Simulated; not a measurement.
# SbAs (model cell, started as CsCl type): phonon inputs changed, part 2 of 2

Wanted: the effect of changed and faulty phonon settings on SbAs (model cell, started as CsCl type).

DFT PBEsol, scalar-relativistic, plane waves, PAW.

So far, highest frequency on the path or at a solved wavevector (cm⁻¹): step 2 (phonons on a q mesh) 124.

The structure was built from a prototype and need not be the compound's stable phase.

## (4) Test: a typed displacement of 0.08 Å

The change under test: a typed displacement of 0.08 Å. A short step drowns in force noise and a long one picks up anharmonic terms. Against the base run the input also has finite displacements, to which this key belongs, in place of linear response, in a 2×2×2 supercell.

Input file input.yaml:

```yaml
crystal:
  lattice:
    - [3.5245974121, 0.0, 0.0]
    - [0.0, 3.5245974121, 0.0]
    - [0.0, 0.0, 3.5245974121]
  atoms:
    - { symbol: Sb, position: [0.0, 0.0, 0.0] }
    - { symbol: As, position: [0.5, 0.5, 0.5] }
kpoints:
  mp_grid: { grid: [12, 12, 12] }
hamiltonian:
  xc: pbesol
scf:
  occupations: { method: methfessel_paxton, width: 0.15 }
output:
  eigenvalues: true
phonons:
  method: fd
  supercell: [2, 2, 2]
  temperatures: { t_max: 1000, t_step: 50 }
  qpath:
    path:
      - [[0.0, 0.0, 0.0], [0.0, 0.5, 0.0], [0.5, 0.5, 0.0], [0.0, 0.0, 0.0], [0.5, 0.5, 0.5], [0.0, 0.5, 0.0]]
      - [[0.5, 0.5, 0.5], [0.5, 0.5, 0.0]]
    npoints: 10
  amplitude: 0.08
```

Launch:

```
$ dft run input.yaml --threads 4 --pin off --max-ram 7168MiB --backend cpu --events-out ev --progress --plain --runs-dir out
```

Numbers of over 12 decimals in the logs are rounded to 6 here.

What it wrote:

```text
[...]
Crystal: 16 atoms, lattice volume = 350.283 Å³
Basis set: ecut = 420 eV, 6859 PW (Γ), exchange–correlation on 96×96×96 points (8 copies of the dense FFT grid, shifted against one another)
Bands: 146, of which v1, the nominal top of the filled ones, is band 120 counted from 1 (119 counted from 0)
Symmetry: 384 space group operations
k-points: 20 of 216
[...]
SCF iter   1: F=—  HF=-89764.729758 eV  |F-HF|=—  |Δ(HF+E_count)|=         —  Δρ=1.95e-7  dr2=9.98e-11  ethr=4.17e-12  ⟨swp⟩=3.0  Hψ=7380  notcnv=0
[...]
SCF iter   2: F=-89764.729758 eV  HF=-89764.729758 eV  |F-HF|=4.37e-11  |Δ(HF+E_count)|=  2.91e-11  S|Δr|=    0.00e0  Δρ=8.18e-8  dr2=2.06e-11  ethr=1.00e-12  ⟨swp⟩=3.0  Hψ=7625  notcnv=0
SCF 1 converged in 2 iterations: F = -89764.729758 eV  dr2 = 2.06e-11
[...]
Crystal: 2 atoms, lattice volume = 43.785 Å³
Basis set: ecut = 420 eV, 847 PW (Γ), exchange–correlation on 48×48×48 points (8 copies of the dense FFT grid, shifted against one another)
Bands: 19, of which v1, the nominal top of the filled ones, is band 15 counted from 1 (14 counted from 0)
Symmetry: 48 space group operations
k-points: 84 of 1728
[...]
SCF iter   2: F=-11220.591220 eV  HF=-11220.591220 eV  |F-HF|=4.55e-11  |Δ(HF+E_count)|=   6.92e-6  S|Δr|=    0.00e0  Δρ=4.17e-7  dr2=3.48e-11  ethr=1.00e-12  ⟨swp⟩=5.6  Hψ=6904  notcnv=0
SCF 2 converged in 2 iterations: F = -11220.591220 eV  dr2 = 3.48e-11
[...]
Symmetry: 6 space group operations
k-points: 32 of 216 (time reversal used)
[...]
SCF iter   9: F=-89764.724404 eV  HF=-89764.724404 eV  |F-HF|=7.28e-11  |Δ(HF+E_count)|=  1.89e-10  S|Δr|=    0.00e0  Δρ=1.11e-7  dr2=6.33e-11  ethr=1.00e-12  ⟨swp⟩=4.1  Hψ=16305  notcnv=0
SCF 3 converged in 9 iterations: F = -89764.724404 eV  dr2 = 6.33e-11
[...]
SCF iter   9: F=-89764.725925 eV  HF=-89764.725925 eV  |F-HF|=1.46e-11  |Δ(HF+E_count)|=  3.49e-10  S|Δr|=    0.00e0  Δρ=1.10e-7  dr2=5.01e-11  ethr=1.00e-12  ⟨swp⟩=4.4  Hψ=16431  notcnv=0
SCF 4 converged in 9 iterations: F = -89764.725925 eV  dr2 = 5.01e-11
the harmonic batch is solved at displacements of 0.04 Å and a dr2 threshold of 1.0e-9 eV too, to whose constants those of the typed 0.08 Å and 1.0e-9 eV are held (scf.occupations.method, Limitations)
SCF iter   1: F=—  HF=-89764.729758 eV  |F-HF|=—  |Δ(HF+E_count)|=         —  Δρ=1.95e-7  dr2=9.98e-11  ethr=4.17e-12  ⟨swp⟩=3.0  Hψ=7380  notcnv=0
SCF iter   2: F=-89764.729758 eV  HF=-89764.729758 eV  |F-HF|=4.37e-11  |Δ(HF+E_count)|=  2.91e-11  S|Δr|=    0.00e0  Δρ=8.18e-8  dr2=2.06e-11  ethr=1.00e-12  ⟨swp⟩=3.0  Hψ=7625  notcnv=0
SCF 5 converged in 2 iterations: F = -89764.729758 eV  dr2 = 2.06e-11
[...]
SCF iter   8: F=-89764.728433 eV  HF=-89764.728433 eV  |F-HF|=5.82e-11  |Δ(HF+E_count)|=    0.00e0  S|Δr|=    0.00e0  Δρ=7.67e-8  dr2=3.53e-11  ethr=1.00e-12  ⟨swp⟩=4.2  Hψ=14839  notcnv=0
SCF 6 converged in 8 iterations: F = -89764.728433 eV  dr2 = 3.53e-11
[...]
SCF iter   9: F=-89764.728812 eV  HF=-89764.728812 eV  |F-HF|=0.00e0  |Δ(HF+E_count)|=  2.91e-11  S|Δr|=    0.00e0  Δρ=3.24e-8  dr2=5.77e-12  ethr=1.00e-12  ⟨swp⟩=4.0  Hψ=13841  notcnv=0
SCF 7 converged in 9 iterations: F = -89764.728812 eV  dr2 = 5.77e-12
WARN: the harmonic batch is taken at displacements of 0.04 Å and a dr2 threshold of 1.0e-9 eV from here on, in place of the typed 0.08 Å and 1.0e-9 eV, a step that its levels, its solves or its constants may not bear out (scf.occupations.method, Limitations); of what is allowed (1 % of a squared frequency or a pattern's product, and what the solves leave) the two part by 24.84
[...]
SCF iter   1: F=—  HF=-89764.729758 eV  |F-HF|=—  |Δ(HF+E_count)|=         —  Δρ=1.95e-7  dr2=9.98e-11  ethr=4.17e-12  ⟨swp⟩=3.0  Hψ=7380  notcnv=0
SCF iter   2: F=-89764.729758 eV  HF=-89764.729758 eV  |F-HF|=4.37e-11  |Δ(HF+E_count)|=  2.91e-11  S|Δr|=    0.00e0  Δρ=8.18e-8  dr2=2.06e-11  ethr=1.00e-12  ⟨swp⟩=3.0  Hψ=7625  notcnv=0
SCF 8 converged in 2 iterations: F = -89764.729758 eV  dr2 = 2.06e-11
[...]
SCF iter   7: F=-89764.729428 eV  HF=-89764.729428 eV  |F-HF|=1.46e-11  |Δ(HF+E_count)|=  6.98e-10  S|Δr|=    0.00e0  Δρ=1.72e-7  dr2=9.46e-11  ethr=1.00e-12  ⟨swp⟩=3.2  Hψ=19585  notcnv=0
SCF 9 converged in 7 iterations: F = -89764.729428 eV  dr2 = 9.46e-11
[...]
SCF iter   8: F=-89764.729522 eV  HF=-89764.729522 eV  |F-HF|=2.91e-11  |Δ(HF+E_count)|=  5.82e-11  S|Δr|=    0.00e0  Δρ=7.87e-8  dr2=3.07e-11  ethr=1.00e-12  ⟨swp⟩=4.1  Hψ=15019  notcnv=0
SCF 10 converged in 8 iterations: F = -89764.729522 eV  dr2 = 3.07e-11
the harmonic batch is taken at displacements of 0.02 Å and a dr2 threshold of 1.0e-9 eV from here on, in place of 0.04 Å and 1.0e-9 eV, a step that its levels, its solves or its constants may not bear out (scf.occupations.method, Limitations); of what is allowed (1 % of a squared frequency or a pattern's product, and what the solves leave) the two part by 5.10
[...]
SCF iter   1: F=—  HF=-89764.729758 eV  |F-HF|=—  |Δ(HF+E_count)|=         —  Δρ=1.95e-7  dr2=9.98e-11  ethr=4.17e-12  ⟨swp⟩=3.0  Hψ=7380  notcnv=0
SCF iter   2: F=-89764.729758 eV  HF=-89764.729758 eV  |F-HF|=4.37e-11  |Δ(HF+E_count)|=  2.91e-11  S|Δr|=    0.00e0  Δρ=8.18e-8  dr2=2.06e-11  ethr=1.00e-12  ⟨swp⟩=3.0  Hψ=7625  notcnv=0
SCF 11 converged in 2 iterations: F = -89764.729758 eV  dr2 = 2.06e-11
[...]
SCF iter   6: F=-89764.729676 eV  HF=-89764.729676 eV  |F-HF|=4.37e-11  |Δ(HF+E_count)|=  1.46e-11  S|Δr|=    0.00e0  Δρ=1.46e-7  dr2=6.02e-11  ethr=1.00e-12  ⟨swp⟩=4.2  Hψ=16098  notcnv=0
SCF 12 converged in 6 iterations: F = -89764.729676 eV  dr2 = 6.02e-11
[...]
SCF iter   6: F=-89764.729699 eV  HF=-89764.729699 eV  |F-HF|=5.82e-11  |Δ(HF+E_count)|=  5.82e-11  S|Δr|=    0.00e0  Δρ=8.04e-8  dr2=1.85e-11  ethr=1.00e-12  ⟨swp⟩=4.0  Hψ=14857  notcnv=0
SCF 13 converged in 6 iterations: F = -89764.729699 eV  dr2 = 1.85e-11
[...]
SCF converged after 2 iterations
[...]
Free energy (F): -89764.729758 eV
[...]
Internal energy: -89764.732816 eV  (E = F + TS)
E sigma→0 (E₀):  -89764.730523 eV
Entropy (-TS):   0.003058 eV (0.191 meV/atom)
Fermi energy:    12.518310 eV
[...]
--- Band table (eV; the first three rows and the last of 20) ---
  k-point 0: bands = [... 116 lower, 12.8884, 12.8884, 12.8884, 12.8884, 13.0569, 13.0569, 13.0569, 13.6919, ... 22 higher]
  k-point 1: bands = [... 116 lower, 12.4047, 12.4047, 12.9328, 12.9328, 13.2168, 13.6254, 13.6254, 13.6823, ... 22 higher]
  k-point 2: bands = [... 116 lower, 11.8356, 11.8356, 12.2055, 13.0594, 13.0594, 13.4500, 13.4556, 13.4556, ... 22 higher]
  k-point 19: bands = [... 116 lower, 11.5099, 11.5099, 11.5099, 11.5099, 14.4579, 14.4579, 14.4579, 14.4579, ... 22 higher]
[...]
ASR residual: 4.356e-5 → 0.000e0 eV/Å²; symmetrization residual: 1.136e-5 eV/Å²
  largest component of a force at the reference: 2.3e-28 eV/Å
  ASR residual per site (eV/Å²): 1.13e-5 4.36e-5
  Γ frequencies (cm⁻¹): 0.00 0.00 0.00 22.32 22.32 22.32
[...]
```

It took 4.2 min on 4 threads of Intel Xeon 6975P-C (Granite Rapids), shared host; peak memory 2.3 GiB.

Numbers from this step:

```
sum-rule residual before enforcement                    : 4.36e-5 eV/Å²
lowest frequency on the path                            : -100.2 cm⁻¹
highest optical mode at the zone centre (no LO-TO term) : 22.32 cm⁻¹
lowest optical zone-centre mode                         : 22.32 cm⁻¹
```

Patterns of degenerate modes are one choice out of their space. The modes at Γ (shares of kinetic energy by element, %):

```csv
mode,frequency (cm⁻¹),symmetry,Sb %,As %
1,0.0,acoustic,62,38
2,0.0,acoustic,62,38
3,0.0,acoustic,62,38
4,22.3,T1u,38,62
5,22.3,T1u,38,62
6,22.3,T1u,38,62
```

With finite displacements and a typed displacement of 0.08 Å in place of linear response, the modes at Γ move by up to 0.1 cm⁻¹. The program judged the typed step too long and went on with 0.01 Å, as its log says.

## (5) Test: a smaller cell

The change under test: a smaller cell. A smaller cell should stiffen most modes. Against the base run the input also has a 2×2×2 q mesh and a cap on SCF iterations.

Changes to input.yaml since step 4:

```diff
@@ -2,5 +2,5 @@
   lattice:
-    - [3.5245974121, 0.0, 0.0]
-    - [0.0, 3.5245974121, 0.0]
-    - [0.0, 0.0, 3.5245974121]
+    - [3.3483675415, 0.0, 0.0]
+    - [0.0, 3.3483675415, 0.0]
+    - [0.0, 0.0, 3.3483675415]
   atoms:
@@ -14,2 +14,3 @@
   occupations: { method: methfessel_paxton, width: 0.15 }
+  max_iter: 70
 output:
@@ -17,4 +18,4 @@
 phonons:
-  method: fd
-  supercell: [2, 2, 2]
+  method: dfpt
+  qmesh: [2, 2, 2]
   temperatures: { t_max: 1000, t_step: 50 }
@@ -25,2 +26 @@
     npoints: 10
-  amplitude: 0.08
```

What it wrote:

```text
[...]
Crystal: 2 atoms, lattice volume = 37.540 Å³
Basis set: ecut = 420 eV, 739 PW (Γ), exchange–correlation on 48×48×48 points (8 copies of the dense FFT grid, shifted against one another)
Bands: 19, of which v1, the nominal top of the filled ones, is band 15 counted from 1 (14 counted from 0)
Symmetry: 48 space group operations
k-points: 84 of 1728
[...]
SCF iter   1: F=—  HF=-11220.295426 eV  |F-HF|=—  |Δ(HF+E_count)|=         —  Δρ=2.99e-3  dr2=2.55e-3  ethr=1.77e-3  ⟨swp⟩=5.3  Hψ=7276  notcnv=0
[...]
SCF iter   8: F=-11220.293795 eV  HF=-11220.293795 eV  |F-HF|=3.64e-12  |Δ(HF+E_count)|=  1.09e-11  S|Δr|=    0.00e0  Δρ=7.15e-8  dr2=6.17e-13  ethr=1.00e-12  ⟨swp⟩=5.9  Hψ=7054  notcnv=0
SCF 1 converged in 8 iterations: F = -11220.293795 eV  dr2 = 6.17e-13
[...]
SCF iter   4: F=-11220.293795 eV  HF=-11220.293795 eV  |F-HF|=7.28e-12  |Δ(HF+E_count)|=  7.28e-12  S|Δr|=    0.00e0  Δρ=1.60e-7  dr2=4.45e-12  ethr=1.00e-12  ⟨swp⟩=2.6  Hψ=4049  notcnv=0
SCF 2 converged in 4 iterations: F = -11220.293795 eV  dr2 = 4.45e-12
[...]
NSCF: frozen V_eff on 84 k-points
[...]
SCF converged after 8 iterations
[...]
Free energy (F): -11220.293795 eV
[...]
Internal energy: -11220.293816 eV  (E = F + TS)
E sigma→0 (E₀):  -11220.293801 eV
Entropy (-TS):   0.000021 eV (0.011 meV/atom)
Fermi energy:    15.448096 eV
[...]
--- Band table (eV; the first three rows and the last of 84) ---
  k-point 0: bands = [... 11 lower, 10.3008, 12.8581, 12.8581, 12.8581, 18.3408, 18.3408, 22.9793, 22.9793]
  k-point 1: bands = [... 11 lower, 9.7604, 12.9579, 12.9579, 12.9751, 18.4202, 18.9911, 22.5113, 22.5907]
  k-point 2: bands = [... 11 lower, 8.5345, 13.2555, 13.2555, 13.2621, 18.6583, 20.4195, 21.5878, 21.5878]
  k-point 83: bands = [... 11 lower, 8.4340, 11.5819, 11.5819, 11.5819, 11.7906, 11.7906, 11.7906, 33.7624]
[...]
ASR residual: 3.191e-5 → 0.000e0 eV/Å²; symmetrization residual: 5.918e-6 eV/Å²
  ASR residual per site (eV/Å²): 3.19e-5 1.44e-5
  Γ frequencies (cm⁻¹): 0.00 0.00 0.00 122.16 122.16 122.16
--- Phonons (arbitrary-q DFPT): 4 irreducible q on the 2×2×2 mesh ---
[...]
interpolated dispersion: 62 rows × 6 modes
[...]
zero-point energy: 0.040487 eV/cell   skipped modes (ω ≤ 0): 3   left out of the sums: 8.57e-5 of the cell's modes: C_V's classical limit lies that fraction below 3 k_B per atom; for a crystal, a wire or a layer, F and S can be off by more, and a phonons.interpolated_qmesh denser along its periods is the remedy for the sampling
```

Elapsed: 27 s, on 4 threads; peak memory 1 GiB.

The run finished. A setting was moved off its sound value on purpose, so it serves as a test and not as the result.

The fault put into the input: a cell 5 % too short on each side.

## (6) Summary of results

| Quantity | Value |
| --- | --- |
| highest optical mode at the zone centre (no LO-TO term), base | 22.3 cm⁻¹ |
| lowest optical zone-centre mode, base | 22.3 cm⁻¹ |
| highest optical mode at the zone centre (no LO-TO term), a typed displacement of 0.002 Å | 22.2 cm⁻¹ |
| lowest optical zone-centre mode, a typed displacement of 0.002 Å | 22.2 cm⁻¹ |
| highest optical mode at the zone centre (no LO-TO term), a typed displacement of 0.08 Å | 22.3 cm⁻¹ |
| lowest optical zone-centre mode, a typed displacement of 0.08 Å | 22.3 cm⁻¹ |

In words: Of the tests that ran, the largest move (99.9 cm⁻¹) comes with a smaller cell. With finite displacements and a typed displacement of 0.002 Å in place of linear response, the modes at Γ move by less than 0.1 cm⁻¹. With finite displacements and a typed displacement of 0.08 Å in place of linear response, the modes at Γ move by up to 0.1 cm⁻¹. The program judged the typed step too long and went on with 0.01 Å, as its log says. With a smaller cell the modes at Γ move by up to 99.9 cm⁻¹, and the result is not to be trusted. The base run itself has imaginary modes: it ran to its end, but the structure is not a minimum. With no gap, or one that is small against the smearing, the frequencies hang on the k mesh and the smearing, most of all near Kohn anomalies. Spin-orbit coupling is left out, which can matter for the heavy elements here. A phonon run warned that its eigensolver left some bands unconverged in a pass. The starting cell was built on a prototype and not taken from a measurement, so the phase need not exist. These are harmonic frequencies at zero temperature: anharmonic shifts, linewidths and thermal expansion are left out.

[Logs are printed without paths, hosts, clocks, repeated set-up lines and the standing remarks that a program may print on its own settings, such as how far it seeks lower states.]

[Hosts, paths, dates, database ids (printed as entryN), source tags and the programs' standing remarks are cut or masked in the printed files.]
